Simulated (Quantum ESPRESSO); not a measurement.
# ZnCd3Te4 (ordered alloy, x = 0.25, cubic ordering, run in its primitive cell, cell built by hand): band edges, effective masses and transport, part 2 of 7

How do electrons and holes move in ZnCd3Te4 (ordered alloy, x = 0.25, cubic ordering, run in its primitive cell, cell built by hand)? Find the band edges, their curvature and the transport coefficients against doping.

Quantum ESPRESSO 7.5; DFT PBEsol, scalar-relativistic, plane waves, GBRV ultrasoft pseudopotentials.

So far, gap on the ground-state mesh (eV): step 2 (a first look on a coarse mesh) 0.718.

The structure was built from a prototype and need not be the compound's stable phase.

## (3) Relaxation

Gaps and masses hang on the geometry, which is therefore relaxed at this level first.

File relax.in:

```
&CONTROL
  calculation   = 'vc-relax'
  prefix        = 'x'
  outdir        = './tmp'
  pseudo_dir    = './pseudo'
  tprnfor       = .true.
  tstress       = .true.
  forc_conv_thr = 2.0d-05
  etot_conv_thr = 1.0d-07
  nstep         = 40
/
&SYSTEM
  ibrav       = 0
  nat         = 8
  ntyp        = 3
  ecutwfc     = 45.0
  ecutrho     = 270.0
  occupations = 'fixed'
  nbnd        = 42
/
&ELECTRONS
  conv_thr         = 1.0d-11
  mixing_beta      = 0.7
  electron_maxstep = 100
/
&IONS
/
&CELL
  press_conv_thr = 0.1
/
ATOMIC_SPECIES
 Zn     65.3800  Zn.upf
 Cd    112.4140  Cd.upf
 Te    127.6000  Te.upf
CELL_PARAMETERS angstrom
     6.387250000    0.000000000    0.000000000
     0.000000000    6.387250000    0.000000000
     0.000000000    0.000000000    6.387250000
ATOMIC_POSITIONS crystal
 Zn     0.000000000   0.000000000   0.000000000
 Cd     0.000000000   0.500000000   0.500000000
 Cd     0.500000000   0.000000000   0.500000000
 Cd     0.500000000   0.500000000   0.000000000
 Te     0.250000000   0.250000000   0.250000000
 Te     0.250000000   0.750000000   0.750000000
 Te     0.750000000   0.250000000   0.750000000
 Te     0.750000000   0.750000000   0.250000000
K_POINTS automatic
 4 4 4 0 0 0
```

Run with:

```
OMP_NUM_THREADS=1 mpirun -n 4 pw.x -nk 4 -in relax.in > relax.out
```

The program printed:

```text
[banner, memory and clock lines left out]
Program PWSCF v.7.5

     Message from routine setup:
     using ibrav=0 with symmetry is DISCOURAGED, use correct ibrav instead

     G-vector sticks info

     bravais-lattice index     =            0
     lattice parameter (alat)  =      12.0702  a.u.
     unit-cell volume          =    1758.4837 (a.u.)^3
     number of atoms/cell      =            8
     number of atomic types    =            3
     number of electrons       =        80.00
     number of Kohn-Sham states=           42
     kinetic-energy cutoff     =      45.0000  Ry
     charge density cutoff     =     270.0000  Ry
     scf convergence threshold =      1.0E-11
     mixing beta               =       0.7000
     number of iterations used =            8  plain     mixing
     energy convergence thresh.=      1.0E-07
     force convergence thresh. =      2.0E-05
     press convergence thresh. =      1.0E-01
     Exchange-correlation= SLA  PW   PSX  PSC
                           (   1   4  10   8   0   0   0)
     nstep                     =           40

     celldm(1)=  12.070153  celldm(2)=   0.000000  celldm(3)=   0.000000
     celldm(4)=   0.000000  celldm(5)=   0.000000  celldm(6)=   0.000000

     crystal axes: (cart. coord. in units of alat)
               a(1) = (   1.000000   0.000000   0.000000 )
               a(2) = (   0.000000   1.000000   0.000000 )
               a(3) = (   0.000000   0.000000   1.000000 )

     reciprocal axes: (cart. coord. in units 2 pi/alat)
               b(1) = (  1.000000  0.000000  0.000000 )
               b(2) = (  0.000000  1.000000  0.000000 )
               b(3) = (  0.000000  0.000000  1.000000 )

     PseudoPot. # 1 for Zn read from file:
     ./pseudo/Zn.upf
     Pseudo is Ultrasoft, Zval = 20.0
     Using radial grid of  943 points,  6 beta functions with:
                l(1) =   0
                l(2) =   0
                l(3) =   1
                l(4) =   1
                l(5) =   2
                l(6) =   2
     Q(r) pseudized with  8 coefficients,  rinner =    1.100   1.100   1.100
                                                       1.100   1.100

     PseudoPot. # 2 for Cd read from file:
     ./pseudo/Cd.upf
     Pseudo is Ultrasoft + core correction, Zval = 12.0
     Using radial grid of  889 points,  6 beta functions with:
                l(1) =   0
                l(2) =   0
                l(3) =   1
                l(4) =   1
                l(5) =   2
                l(6) =   2
     Q(r) pseudized with  6 coefficients,  rinner =    1.000   1.000   1.000
                                                       1.000   1.000

     PseudoPot. # 3 for Te read from file:
     ./pseudo/Te.upf
     Pseudo is Ultrasoft + core correction, Zval =  6.0
     Using radial grid of  891 points,  5 beta functions with:
                l(1) =   0
                l(2) =   0
                l(3) =   1
                l(4) =   1
[...]
Q(r) pseudized with  6 coefficients,  rinner =    1.800   1.800   1.800
                                                       1.800   1.800

     atomic species   valence    mass     pseudopotential
     Zn               20.00    65.38000     Zn( 1.00)
     Cd               12.00   112.41400     Cd( 1.00)
     Te                6.00   127.60000     Te( 1.00)

     24 Sym. Ops. (no inversion) found

   Cartesian axes

     site n.     atom                  positions (alat units)
         1        Zn     tau(   1) = (   0.0000000   0.0000000   0.0000000  )
         2        Cd     tau(   2) = (   0.0000000   0.5000000   0.5000000  )
         3        Cd     tau(   3) = (   0.5000000   0.0000000   0.5000000  )
         4        Cd     tau(   4) = (   0.5000000   0.5000000   0.0000000  )
         5        Te     tau(   5) = (   0.2500000   0.2500000   0.2500000  )
         6        Te     tau(   6) = (   0.2500000   0.7500000   0.7500000  )
         7        Te     tau(   7) = (   0.7500000   0.2500000   0.7500000  )
         8        Te     tau(   8) = (   0.7500000   0.7500000   0.2500000  )

     number of k points=    10
                       cart. coord. in units 2pi/alat
        k(    1) = (   0.0000000   0.0000000   0.0000000), wk =   0.0312500
        k(    2) = (   0.0000000   0.0000000   0.2500000), wk =   0.1875000
        k(    3) = (   0.0000000   0.0000000  -0.5000000), wk =   0.0937500
        k(    4) = (   0.0000000   0.2500000   0.2500000), wk =   0.3750000
        k(    5) = (   0.0000000   0.2500000  -0.5000000), wk =   0.3750000
        k(    6) = (   0.0000000  -0.5000000  -0.5000000), wk =   0.0937500
        k(    7) = (   0.2500000   0.2500000   0.2500000), wk =   0.2500000
        k(    8) = (   0.2500000   0.2500000  -0.5000000), wk =   0.3750000
        k(    9) = (   0.2500000  -0.5000000  -0.5000000), wk =   0.1875000
        k(   10) = (  -0.5000000  -0.5000000  -0.5000000), wk =   0.0312500

     Dense  grid:   131827 G-vectors     FFT dimensions: (  64,  64,  64)

     Smooth grid:    71711 G-vectors     FFT dimensions: (  54,  54,  54)

     Initial potential from superposition of free atoms

     starting charge      78.4990, renormalised to      80.0000

     negative rho (up, down):  6.063E-02 0.000E+00
     Starting wfcs are   56 randomized atomic wfcs

     per-process dynamical memory:   108.8 Mb

     Self-consistent Calculation

     iteration #  1     ecut=    45.00 Ry     beta= 0.70
     Davidson diagonalization with overlap
     ethr =  1.00E-02,  avg # of iterations =  2.2

     negative rho (up, down):  6.109E-02 0.000E+00

     total energy              =    -891.60709715 Ry
     estimated scf accuracy    <      22.63908219 Ry

     iteration #  2     ecut=    45.00 Ry     beta= 0.70
     Davidson diagonalization with overlap
     ethr =  1.00E-02,  avg # of iterations =  4.2

     negative rho (up, down):  5.983E-02 0.000E+00

     total energy              =    -901.06769941 Ry
     estimated scf accuracy    <      94.82328712 Ry

     iteration #  3     ecut=    45.00 Ry     beta= 0.70
     Davidson diagonalization with overlap
     ethr =  1.00E-02,  avg # of iterations =  5.6

     negative rho (up, down):  6.113E-02 0.000E+00

     total energy              =    -911.41295819 Ry
     estimated scf accuracy    <       6.87929199 Ry

     iteration #  4     ecut=    45.00 Ry     beta= 0.70
     Davidson diagonalization with overlap
     ethr =  8.60E-03,  avg # of iterations =  2.0

     negative rho (up, down):  6.125E-02 0.000E+00

     total energy              =    -910.78291727 Ry
     estimated scf accuracy    <       3.05759565 Ry

[...]
1        Zn     tau(   1) = (   0.0000000   0.0000000   0.0000000  )
         2        Cd     tau(   2) = (   0.0000000   0.5003500   0.5003500  )
         3        Cd     tau(   3) = (   0.5003500   0.0000000   0.5003500  )
         4        Cd     tau(   4) = (   0.5003500   0.5003500   0.0000000  )
         5        Te     tau(   5) = (   0.2397178   0.2397178   0.2397178  )
         6        Te     tau(   6) = (   0.2397178   0.7609822   0.7609822  )
         7        Te     tau(   7) = (   0.7609822   0.2397178   0.7609822  )
         8        Te     tau(   8) = (   0.7609822   0.7609822   0.2397178  )

     number of k points=    10
                       cart. coord. in units 2pi/alat
        k(    1) = (   0.0000000   0.0000000   0.0000000), wk =   0.0312500
        k(    2) = (   0.0000000   0.0000000   0.2498251), wk =   0.1875000
        k(    3) = (   0.0000000   0.0000000  -0.4996503), wk =   0.0937500
        k(    4) = (   0.0000000   0.2498251   0.2498251), wk =   0.3750000
        k(    5) = (   0.0000000   0.2498251  -0.4996503), wk =   0.3750000
        k(    6) = (   0.0000000  -0.4996503  -0.4996503), wk =   0.0937500
        k(    7) = (   0.2498251   0.2498251   0.2498251), wk =   0.2500000
        k(    8) = (   0.2498251   0.2498251  -0.4996503), wk =   0.3750000
        k(    9) = (   0.2498251  -0.4996503  -0.4996503), wk =   0.1875000
        k(   10) = (  -0.4996503  -0.4996503  -0.4996503), wk =   0.0312500

     Dense  grid:   131995 G-vectors     FFT dimensions: (  64,  64,  64)

     Smooth grid:    71999 G-vectors     FFT dimensions: (  54,  54,  54)

     Initial potential from superposition of free atoms

     starting charge      78.4990, renormalised to      80.0000

[...]
Starting wfcs are   56 randomized atomic wfcs

     per-process dynamical memory:   120.6 Mb

     Self-consistent Calculation

[...]
c_bands:  1 eigenvalues not converged
     c_bands:  2 eigenvalues not converged
[...]
c_bands:  1 eigenvalues not converged
[...]
total energy              =    -910.65593677 Ry
[...]
iteration # 20     ecut=    45.00 Ry     beta= 0.70
     Davidson diagonalization with overlap
     ethr =  1.37E-10,  avg # of iterations =  2.0

[...]
total energy              =    -910.65593677 Ry
     estimated scf accuracy    <       0.00000002 Ry

     iteration # 21     ecut=    45.00 Ry     beta= 0.70
     Davidson diagonalization with overlap
     ethr =  2.13E-11,  avg # of iterations =  4.2

[...]
total energy              =    -910.65593678 Ry
     estimated scf accuracy    <          1.6E-09 Ry

     iteration # 22     ecut=    45.00 Ry     beta= 0.70
     Davidson diagonalization with overlap
     ethr =  1.95E-12,  avg # of iterations =  4.9

     negative rho (up, down):  6.214E-02 0.000E+00

     total energy              =    -910.65593678 Ry
     estimated scf accuracy    <          1.2E-09 Ry

     iteration # 23     ecut=    45.00 Ry     beta= 0.70
     Davidson diagonalization with overlap
     ethr =  1.45E-12,  avg # of iterations =  2.0

     negative rho (up, down):  6.214E-02 0.000E+00

     total energy              =    -910.65593678 Ry
     estimated scf accuracy    <          1.2E-11 Ry

     iteration # 24     ecut=    45.00 Ry     beta= 0.70
     Davidson diagonalization with overlap
     ethr =  1.00E-13,  avg # of iterations =  4.4

     negative rho (up, down):  6.214E-02 0.000E+00

     total energy              =    -910.65593678 Ry
     estimated scf accuracy    <          6.3E-12 Ry

     iteration # 25     ecut=    45.00 Ry     beta= 0.70
     Davidson diagonalization with overlap
     ethr =  1.00E-13,  avg # of iterations =  1.0

     negative rho (up, down):  6.214E-02 0.000E+00

     total energy              =    -910.65593678 Ry
     estimated scf accuracy    <          1.9E-13 Ry

     iteration # 26     ecut=    45.00 Ry     beta= 0.70
     Davidson diagonalization with overlap
     ethr =  1.00E-13,  avg # of iterations =  1.0

     negative rho (up, down):  6.214E-02 0.000E+00

     total energy              =    -910.65593678 Ry
     estimated scf accuracy    <          1.5E-13 Ry

     iteration # 27     ecut=    45.00 Ry     beta= 0.70
     Davidson diagonalization with overlap
     ethr =  1.00E-13,  avg # of iterations =  1.0

     negative rho (up, down):  6.214E-02 0.000E+00

     End of self-consistent calculation

          k = 0.0000 0.0000 0.0000 (  9045 PWs)   bands (ev):

[...]
k = 0.0000 0.0000 0.2498 (  8954 PWs)   bands (ev):

[...]
k = 0.0000 0.0000-0.4997 (  9026 PWs)   bands (ev):

[...]
7.8737   8.1147

          k = 0.0000 0.2498 0.2498 (  8968 PWs)   bands (ev):

[...]
7.4630   7.9246

          k = 0.0000 0.2498-0.4997 (  8958 PWs)   bands (ev):

[...]
8.2275   8.3133

          k = 0.0000-0.4997-0.4997 (  8956 PWs)   bands (ev):

[...]
8.0200   8.1848

          k = 0.2498 0.2498 0.2498 (  9009 PWs)   bands (ev):

[...]
7.0922   7.9960

          k = 0.2498 0.2498-0.4997 (  8986 PWs)   bands (ev):

[...]
7.6226   7.7742

          k = 0.2498-0.4997-0.4997 (  8980 PWs)   bands (ev):

[...]
-2.7601  -2.7595  -2.7595  -2.6353  -2.6258  -2.6258  -2.4987  -1.4308
    -1.4308  -1.4209  -1.4044  -1.4040   0.6651   0.9464   0.9474   0.9474
     3.5265   3.6111   3.6111   3.8600   4.2902   4.2902   4.3580   4.5882
     7.4696   7.5976

          k =-0.4997-0.4997-0.4997 (  9008 PWs)   bands (ev):

  -120.1312 -74.4558 -74.4558 -74.4558  -5.7353  -5.5991  -5.5991  -5.5991
    -2.9567  -2.9567  -2.9567  -2.9566  -2.9566  -2.8113  -2.8113  -2.8113
    -2.7497  -2.7497  -2.7497  -2.6123  -2.6123  -2.6123  -2.4259  -1.4087
    -1.4087  -1.4087  -1.4026  -1.4026   0.3968   0.6245   0.6245   0.6245
     4.2397   4.2397   4.2397   4.4422   4.4422   4.4422   4.5470   4.5470
     6.7461   6.9279

     highest occupied, lowest unoccupied level (ev):     5.1939    5.9323

!    total energy              =    -910.65593678 Ry
     estimated scf accuracy    <          4.5E-14 Ry

     The total energy is the sum of the following terms:
     one-electron contribution =    -667.17051752 Ry
     hartree contribution      =     375.85440853 Ry
     xc contribution           =    -216.27850475 Ry
     ewald contribution        =    -403.06132304 Ry

     convergence has been achieved in  27 iterations

     negative rho (up, down):  6.214E-02 0.000E+00

     Forces acting on atoms (cartesian axes, Ry/au):

     atom    1 type  1   force =     0.00000000    0.00000000    0.00000000
     atom    2 type  2   force =     0.00000000    0.00000000    0.00000000
     atom    3 type  2   force =     0.00000000    0.00000000    0.00000000
     atom    4 type  2   force =     0.00000000    0.00000000    0.00000000
     atom    5 type  3   force =    -0.00000009   -0.00000009   -0.00000009
     atom    6 type  3   force =    -0.00000009    0.00000009    0.00000009
     atom    7 type  3   force =     0.00000009   -0.00000009    0.00000009
     atom    8 type  3   force =     0.00000009    0.00000009   -0.00000009

     Total force =     0.000000     Total SCF correction =     0.000000
     SCF correction compared to forces is large: reduce conv_thr to get better values

     Computing stress (Cartesian axis) and pressure

     negative rho (up, down):  6.214E-02 0.000E+00
          total   stress  (Ry/bohr**3)                   (kbar)     P=       -0.01
  -0.00000007   0.00000000   0.00000000           -0.01        0.00        0.00
   0.00000000  -0.00000007   0.00000000            0.00       -0.01        0.00
   0.00000000   0.00000000  -0.00000007            0.00        0.00       -0.01

     XML data file, charge density, pseudopotentials, collected wavefunctions
```

Wall time 8.7 min (4 MPI ranks of Arm Neoverse V1, shared host); peak memory 0.28 GiB.

The steps of the relaxation:

```
step  energy less that of the first step (eV)  largest force (eV/Å)  volume (Å³)
   1                                   0.0000                0.8159       260.58
   2                                  -0.0527                0.7047       261.24
   3                                  -0.1010                0.5810       261.76
   4                                  -0.1550                0.3898       262.25
   5                                  -0.1946                0.0840       262.55
   6                                  -0.1968                0.0035       262.30
   7                                  -0.1971                0.0053       262.03
   8                                  -0.1974                0.0030       261.61
   9                                  -0.1975                0.0000       261.13
  10                                  -0.1975                0.0000       261.13
  11                                  -0.1976                0.0000       261.13
```

| conventional cell, symmetrised | before | after | change |
| --- | --- | --- | --- |
| a (Å) | 6.387 | 6.392 | +0.1 % |
| b (Å) | 6.387 | 6.392 | +0.1 % |
| c (Å) | 6.387 | 6.392 | +0.1 % |
| volume (Å³/atom) | 32.57 | 32.64 | +0.2 % |

The atoms that moved most (Å, as changes of fractional coordinates times the final cell):

```csv
atom,dx,dy,dz,length
Te8,0.067,0.067,-0.067,0.116
Te7,0.067,-0.067,0.067,0.116
Te6,-0.067,0.067,0.067,0.116
Te5,-0.067,-0.067,-0.067,0.116
```

Numbers from this step:

```yaml
free_energy: -12390.1052 eV
energy_per_atom: -1548.7632 eV
volume_per_atom: 32.64 Å³
pressure: -0.001 GPa
gap_on_the_ground_state_mesh: 0.7384 eV
```

The cell grew by 0.2 % in volume. From the first step to the last the energy fell by 0.198 eV, and the largest move was 0.12 Å (Te5 and 3 other atoms alike).

[end of part 2 of 7]

[Launcher and loader lines and one remark on files are left out of these logs.]

[Logs are printed without paths, hosts, clocks, repeated set-up lines and the standing remarks that a program may print on its own settings, such as how far it seeks lower states.]

[Hosts, paths, dates, database ids (printed as entryN), source tags and the programs' standing remarks are cut or masked in the printed files.]
